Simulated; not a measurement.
Entries from a set of simulations; values are calculated unless marked as measured.

```json
{"subject": "Rh(100) + 3 layers Pd(100) / 5.0 Å vacuum / Rh(100): current against voltage", "lattice_ang": [[2.6892, 0.0, 0.0], [0.0, 2.6892, 0.0], [0.0, 0.0, 70.6744]], "atoms": [["Rh", 0.0, 0.0, 0.099], ["Rh", 0.5, 0.5, 0.126], ["Rh", 0.0, 0.0, 0.1529], ["Rh", 0.5, 0.5, 0.1798], ["Rh", 0.0, 0.0, 0.2067], ["Rh", 0.5, 0.5, 0.2336], ["Rh", 0.0, 0.0, 0.2605], ["Rh", 0.5, 0.5, 0.2874], ["Rh", 0.0, 0.0, 0.3143], ["Rh", 0.5, 0.5, 0.3412], ["Rh", 0.0, 0.0, 0.3681], ["Rh", 0.5, 0.5, 0.395], ["Rh", 0.0, 0.0, 0.4219], ["Pd", 0.5, 0.5, 0.4498], ["Pd", 0.0, 0.0, 0.4786], ["Pd", 0.5, 0.5, 0.5073], ["Rh", 0.5, 0.5, 0.5781], ["Rh", 0.0, 0.0, 0.605], ["Rh", 0.5, 0.5, 0.6319], ["Rh", 0.0, 0.0, 0.6588], ["Rh", 0.5, 0.5, 0.6857], ["Rh", 0.0, 0.0, 0.7126], ["Rh", 0.5, 0.5, 0.7395], ["Rh", 0.0, 0.0, 0.7664], ["Rh", 0.5, 0.5, 0.7933], ["Rh", 0.0, 0.0, 0.8202], ["Rh", 0.5, 0.5, 0.8471], ["Rh", 0.0, 0.0, 0.874], ["Rh", 0.5, 0.5, 0.901]], "method": "plane-wave DFT, PBE, PAW files; density and current solved under bias between two reservoirs (Landauer), atoms on ideal sites; PAW set soft_1 (and 2 further levels or steps)", "program": "unnamed code", "settings_of_one_run": "cutoff 420 eV, 7×7×1 k-mesh, Fermi-Dirac occupations, smearing width 0.1 eV, lead face Rh(100), overlayer Pd(100), overlayer layers 3, gap 5 A, plane to plane, PAW set soft 1", "cost": "2 runs, 52 min in all on 4 threads of Arm Neoverse V2, shared host (the runs of this entry)", "notes": "The program’s warnings: xc potential rough in thin density.", "results": {"conductance_at_0_v": "8.4e13 S/m²", "current_density_at_minus_1_v": "-8.62e13 A/m²", "current_density_at_minus_0p5_v": "-4.34e13 A/m²", "current_density_at_0p5_v": "4.41e13 A/m²", "current_density_at_1_v": "8.38e13 A/m²", "voltage_drop_at_1_v": "0.973 V"}}
```

[Logs are printed without paths, hosts, clocks, repeated set-up lines and the standing remarks that a program may print on its own settings, such as how far it seeks lower states.]

[Hosts, paths, dates, database ids (printed as entryN), source tags and the programs' standing remarks are cut or masked in the printed files.]
